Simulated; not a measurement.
Below: the electronic bands of armchair graphene nanoribbon (N = 11, H edges).

Level of theory: DFT PBE, plane waves, PAW; relaxation at a fixed period. Settings: stretch 0.94, cutoff 420 eV, 1×1×15 k-mesh, Fermi-Dirac occupations, smearing width 0.05 eV. Values taken over the cell's volume include its vacuum. The program's warnings: stress SCF threshold loose.

Electronic bands along the path, in eV, zero at the Fermi level:

```csv
point,band 43,band 44,band 45,band 46,band 47,band 48,band 49,band 50
Γ,-1.80,-1.35,-0.61,-0.45,0.45,0.73,1.46,1.75
halfway,-3.05,-2.72,-2.15,-2.13,1.55,1.82,2.42,2.79
Z,-3.99,-3.26,-3.14,-2.78,1.65,2.23,2.26,3.56
```

What does this show?

The 92 valence electrons fill 46 bands exactly, which allows a gap. The path shows a direct gap of 0.91 eV (valence top at Γ, conduction bottom at Γ).

Run time: 19 s on 8 threads of Arm Neoverse V2, shared host (relaxation of atoms and bands, PBE, H2C11, 26 atoms, k-mesh 1×1×15, cutoff 420 eV).

[Logs are printed without paths, hosts, clocks, repeated set-up lines and the standing remarks that a program may print on its own settings, such as how far it seeks lower states.]

[Hosts, paths, dates, database ids (printed as entryN), source tags and the programs' standing remarks are cut or masked in the printed files.]
